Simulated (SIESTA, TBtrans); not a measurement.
# 7 layers of MgO(001) between ordered CoFe, Fe at both faces (100) leads (relaxed at zero bias, lead layers held): electron transport, part 2 of 5

Aim: how much does the transmission of 7 layers of MgO(001) between ordered CoFe, Fe at both faces (100) leads (relaxed at zero bias, lead layers held) hang on the level of theory, and what does each level cost? The current runs along the third cell vector; the first and last atoms are layers of the leads.

SIESTA 5.4.2 and TBtrans 5.4.2; PBE, numerical atomic orbitals (DZP), PseudoDojo norm-conserving files converted to PSML; other levels are named step by step (the session's first sound run).

So far. Step 2 (Relaxing the channel): The path lists 6 of the run's 7 geometries; the energy of the last one is missing from the table. From the first geometry to the last the energy changes by -0.110 eV.

## 3. Bulk run of the lead

This step: PBE, numerical atomic orbitals (DZP), PseudoDojo norm-conserving files converted to PSML; periodic bulk run (SIESTA 5.4.2).

System of this step: principal layer of the lead. The cell holds 6 atoms: 3 Co and 3 Fe. Cell: a = 2.857 Å, b = 2.857 Å, c = 8.571 Å, α = 90.0°, β = 90.0°, γ = 90.0°. The structure's axis is c.

The half-infinite leads enter through self-energies, which come from the Hamiltonian of one bulk principal layer. This run also gives the lead's Fermi level, to which the junction is matched.

The input, ELEC.fdf:

```
SystemLabel ELEC
NumberOfAtoms 6
NumberOfSpecies 4
%block ChemicalSpeciesLabel
  1 27 Co
  2 26 Fe
  3 8 O
  4 12 Mg
%endblock ChemicalSpeciesLabel
LatticeConstant 1.0 Ang
%block LatticeVectors
  2.857000 0.000000 0.000000
  0.000000 2.857000 0.000000
  0.000000 0.000000 8.571000
%endblock LatticeVectors
AtomicCoordinatesFormat Ang
%block AtomicCoordinatesAndAtomicSpecies
  0.000000 0.000000 0.714250 1
  1.428500 1.428500 2.142750 2
  0.000000 0.000000 3.571250 1
  1.428500 1.428500 4.999750 2
  0.000000 0.000000 6.428250 1
  1.428500 1.428500 7.856750 2
%endblock AtomicCoordinatesAndAtomicSpecies
%block DM.InitSpin
  1 1.80
  2 2.60
  3 1.80
  4 2.60
  5 1.80
  6 2.60
%endblock DM.InitSpin
XC.Functional GGA
XC.Authors PBE
PAO.BasisSize DZP
PAO.EnergyShift 0.01 Ry
PAO.SplitNorm 0.15
Mesh.Cutoff 300 Ry
ElectronicTemperature 300 K
Spin polarized
MaxSCFIterations 200
SCF.MustConverge true
SCF.DM.Tolerance 0.0001
SCF.H.Tolerance 0.001 eV
SCF.Mixer.Method Pulay
SCF.Mixer.Weight 0.05
SCF.Mixer.History 10
WriteMullikenPop 1
%block kgrid.MonkhorstPack
  10 0 0 0.0
  0 10 0 0.0
  0 0 12 0.0
%endblock kgrid.MonkhorstPack
Diag.ParallelOverK true
TS.HS.Save true
TS.DE.Save true
```

Launch:

```
OMP_NUM_THREADS=1 mpirun -n 4 siesta ELEC.fdf > periodic.lead.out
```

The log of the run:

```text
[set-up: chosen lines alone; mixer, timer, moment and ruler lines and repeats of a warning are left out throughout]
                           *  WELCOME TO SIESTA  *
reinit: Reading from file ELEC.fdf
reinit: System Label: ELEC
Semicore shell(s) with  8 electrons included in the valence for Co
Semicore shell(s) with  8 electrons included in the valence for Fe
Semicore shell(s) with  8 electrons included in the valence for Mg
%block PAO.Basis                 # Define Basis set
# WARNING: This information might be incomplete!
Co                    5                    # Species label, number of l-shells
 n=3   0   1                         # n, l, Nzeta
   2.290
   1.000
 n=4   0   2                         # n, l, Nzeta
   6.393      4.640
   1.000      1.000
 n=3   1   1                         # n, l, Nzeta
   2.537
   1.000
 n=4   1   1                         # n, l, Nzeta
   6.393
   1.000
 n=3   2   2                         # n, l, Nzeta
   3.921      2.439
   1.000      1.000
Fe                    5                    # Species label, number of l-shells
 n=3   0   1                         # n, l, Nzeta
   2.379
   1.000
 n=4   0   2                         # n, l, Nzeta
   6.575      4.796
   1.000      1.000
 n=3   1   1                         # n, l, Nzeta
   2.635
   1.000
 n=4   1   1                         # n, l, Nzeta
   6.575
   1.000
 n=3   2   2                         # n, l, Nzeta
   4.098      2.575
   1.000      1.000
O                     2                    # Species label, number of l-shells
 n=2   0   2                         # n, l, Nzeta
   3.532      2.299
   1.000      1.000
 n=2   1   2 P   1                   # n, l, Nzeta, Polarization, NzetaPol
   4.300      2.782
   1.000      1.000
Mg                    4                    # Species label, number of l-shells
 n=2   0   1                         # n, l, Nzeta
   2.332
   1.000
 n=3   0   2                         # n, l, Nzeta
   7.124      5.248
   1.000      1.000
 n=2   1   1                         # n, l, Nzeta
   2.593
   1.000
 n=3   1   1                         # n, l, Nzeta
   7.124
   1.000
%endblock PAO.Basis
siesta: System type = bulk
initatomlists: Number of atoms, orbitals, and projectors:      6   114   108
redata: Spin configuration                          = collinear
redata: Mesh Cutoff                                 =   300.0000 Ry
redata: Max. number of SCF Iter                     =      200
Total number of electrons:    99.000000
siesta: k-grid: Number of k-points = 660
Attempting to read DM from file... Failed...
InitMesh: MESH = 30 x 30 x 90 = 81000
InitMesh: Mesh cutoff (required, used) =   300.000   304.736 Ry
[...]
iscf     Eharris(eV)        E_KS(eV)     FreeEng(eV)     dDmax    Ef(eV) dHmax(eV)
   scf:    1   -22648.617837   -22699.162567   -22699.171494  0.624144 -1.592092 15.077845
   scf:    2   -22710.876692   -22705.548266   -22705.557175  0.075113 -1.923840 10.775844
   scf:    3   -22721.283929   -22714.479311   -22714.488351  0.166903 -2.760389  7.239078
   scf:    4   -22720.404790   -22719.046419   -22719.055887  0.176059 -3.902819  0.433648
   scf:    5   -22719.002016   -22719.048084   -22719.057400  0.015869 -3.839229  0.818170
   scf:    6   -22719.214407   -22719.144905   -22719.153387  0.055373 -3.778981  0.276271
   scf:    7   -22719.153222   -22719.151033   -22719.159501  0.002804 -3.784052  0.080450
   scf:    8   -22719.129988   -22719.144880   -22719.153116  0.007463 -3.772074  0.305983
   scf:    9   -22719.145404   -22719.152385   -22719.160588  0.004854 -3.786022  0.110409
   scf:   10   -22719.153694   -22719.153527   -22719.161760  0.001749 -3.782825  0.006376
   scf:   11   -22719.153727   -22719.153617   -22719.161791  0.001178 -3.779878  0.005280
   scf:   12   -22719.153602   -22719.153612   -22719.161794  0.000246 -3.779827  0.004462
   scf:   13   -22719.153617   -22719.153614   -22719.161793  0.000091 -3.779852  0.004692
   scf:   14   -22719.153615   -22719.153615   -22719.161795  0.000041 -3.780135  0.001106
   scf:   15   -22719.153617   -22719.153616   -22719.161795  0.000021 -3.780087  0.000260
SCF Convergence by DM+H criterion
max |DM_out - DM_in|         :     0.0000208218
max |H_out - H_in|      (eV) :     0.0002597290
SCF cycle converged after 15 iterations
[...]
siesta: E_KS(eV) =           -22719.1536
[...]
Max    0.000000    constrained
[...]
siesta: Final energy (eV):
siesta:  Band Struct. =   -3644.181277
siesta:       Kinetic =   10247.347663
siesta:       Hartree =    5730.876837
siesta:         Edftu =       0.000000
siesta:       Eso     =       0.000000
siesta:    Ext. field =       0.000000
siesta:         Exch. =   -3558.206454
siesta:         Corr. =    -183.475102
siesta:     Bulk bias =       0.000000
siesta:   Exch.-corr. =   -3741.681556
siesta:  Ion-electron =  -22177.981966
siesta:       Ion-ion =  -12777.714595
siesta:       Ekinion =       0.000000
siesta: D3 dispersion =       0.000000
siesta:         Total =  -22719.153616
siesta:         Fermi =      -3.780087
[...]
WARNING: BASIS_ENTHALPY and BASIS_HARRIS_ENTHALPY files are deprecated. They will be removed in future releases.
[...]
Mulliken Atomic Populations:
Atom #   charge [q] valence [e]      Sz [e]  Species
     1    -0.008506   17.008506    1.734920  Co
     2     0.008506   15.991494    2.919109  Fe
     3    -0.008506   17.008506    1.734920  Co
     4     0.008506   15.991494    2.919109  Fe
     5    -0.008506   17.008506    1.734920  Co
     6     0.008506   15.991494    2.919109  Fe
-------------------------------------------
 Total     0.000000               13.962087
[...]
Job completed
Job completed
```

The job ended after 56 s (4 MPI ranks of Arm Neoverse V2, shared host; peak memory 0.82 GiB).

Numbers from this step:

```yaml
free_energy: -22719.1618 eV
fermi_energy: -3.780 eV
orbitals: 114
largest_coupling_past_the_next_principal_layer: 0 eV
```

Mulliken moment by atom:

| atom | Mulliken moment (μB) |
| --- | --- |
| Co1 | 1.74 |
| Fe2 | 2.92 |
| Co3 | 1.74 |
| Fe4 | 2.92 |
| Co5 | 1.74 |
| Fe6 | 2.92 |

SIESTA lists orbital radii in bohr. The longest on the lead's atoms, 6.58 bohr, is 3.48 Å, so two such orbitals overlap up to 6.96 Å; the nearest atoms of layers two apart are 10.20 Å apart. The projectors of the pseudopotentials let the Hamiltonian reach a little farther than the overlap.

The open system couples each principal layer to its neighbours alone. The stored Hamiltonian has no element past the next layer.

(Part 2 of 5 ends here.)

[Logs are printed without paths, hosts, clocks, repeated set-up lines and the standing remarks that a program may print on its own settings, such as how far it seeks lower states.]

[Hosts, paths, dates, database ids (printed as entryN), source tags and the programs' standing remarks are cut or masked in the printed files.]

[The hand estimate by Mott's formula is printed only where it lies within 25 % of the full integral.]
